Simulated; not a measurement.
The compound is MnCl2 (1T sheet).

The cell holds 3 atoms: 1 Mn and 2 Cl. Its edges and angles: a = 3.245 Å, b = 3.245 Å, c = 29.876 Å, α = 90.0°, β = 90.0°, γ = 120.0°. Vacuum lies along c.

```xyz
3
Lattice="0.0000 2.2943 2.2943 2.2943 -2.2943 0.0000 17.2491 17.2491 -17.2491" Properties=species:S:1:pos:R:3
Mn    5.4958    5.4958   -5.4958
Cl    7.7622    5.4679   -5.4679
Cl    5.5237    5.5237   -3.2294
```

The structure was relaxed with LDA. The structure was generated from a model, not taken from a measurement. The runs that relaxed it are not among those shown. The program's search for lower electronic states was switched off, so nothing shows that the state found is the lowest. PAW set soft_2, made with PBE.

A constrained-RPA run (non-magnetic LDA; Mn d, bands v3 to c2, 6×6×1 mesh, medium accuracy) builds 5 functions on bands 3.1 eV wide, with 5.0 electrons in the window. The bare on-site interaction is 17.4 eV and the bare J 0.56 eV.

**Question.** Estimate U, U′ and J.

On the Mn d shell, U = 4.92 eV (28 % of the bare value), U′ = 4.01 eV, J = 0.44 eV.

The parent state is non-magnetic and the interaction static (zero frequency); U depends on the window and the orbitals, so it belongs to this model alone.

Cost of the run (SCF and constrained RPA, LDA, MnCl2, 3 atoms, k-mesh 12×12×1, cutoff 420 eV, screening k-mesh 6×6×1): 3.1 min of wall time on 4 threads of Arm Neoverse V1, shared host.

[Paths, hosts, dates, memory and timing lines, banners, echoed tables and standing remarks are left out of the program output.]

[Logs are printed without paths, hosts, clocks, repeated set-up lines and the standing remarks that a program may print on its own settings, such as how far it seeks lower states.]

[Runs of the session that timed out or met a known fault of the program may be left out.]

[Hosts, paths, dates, database ids (printed as entryN), source tags and the programs' standing remarks are cut or masked in the printed files.]
